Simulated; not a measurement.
Computed results, one entry a study. Some values are withheld and marked by numbers in brackets.

**Amorphous Si: valence band and core levels**

The cell holds 30 atoms: 30 Si. Its edges and angles: a = 8.498 Å, b = 8.498 Å, c = 8.498 Å, α = 90.0°, β = 90.0°, γ = 90.0°. How the cell was made: glass; density 2.28 g/cm³; hottest run set to 2800 K; random start, relaxed, three short dynamics runs, relaxed.; then relaxed.

```
method                                                       : DFT, LDA, plane-wave PAW, default files, scalar-relativistic
program                                                      : unnamed code
settings of one run                                          : cutoff 420 eV, 2×2×2 k-mesh, Fermi-Dirac occupations, smearing width 0.03 eV, photon energies (21.2, 40.8, 250, 1486.7, 9251.7) eV, gaussian fwhm 0.15 eV, lorentzian fwhm at zero 0.1 eV, lorentzian slope 0.05 eV per eV, sample temperature 300 K, light unpolarised, analyser angle 45 deg from the beam (unpolarised) or the polarisation (linear), emission gaussian fwhm 0.5 eV, DOS method Gaussian, paw
cost                                                         : 7 runs, 8.1 min in all on 4 threads of Intel Xeon at 2.80GHz (Skylake/Cascade Lake), shared host (the runs of this entry)
notes                                                        : The dynamics last under a picosecond in a cell of a few dozen atoms, so the model holds more coordination defects than a real glass, and only a few sites got holes. The model has no clear gap, though such a glass is an insulator or semiconductor: dangling, strained and miscoordinated bonds left by the fast quench fill it, and the semilocal gap is too small to begin with.
strongest listed peak within 13 eV of the zero, at 1486.7 eV : 8.3 eV binding, mostly Si 3s
strongest listed peak within 13 eV of the zero, at 21.2 eV   : 1.0 eV binding, mostly Si 3p
spread of the Si level over the listed sites                 : [1]
```

Fill in the bracketed values.

[1] spread of the Si level over the listed sites (Si): 0.54 eV. Over the listed sites the core levels spread as follows: Si 0.54 eV.

[Logs are printed without paths, hosts, clocks, repeated set-up lines and the standing remarks that a program may print on its own settings, such as how far it seeks lower states.]

[Hosts, paths, dates, database ids (printed as entryN), source tags and the programs' standing remarks are cut or masked in the printed files.]

[Maps of the electrostatic potential energy from the program leave out the sawtooth potential of an applied field or a dipole correction, so their vacuum need not be flat; work functions include it.]
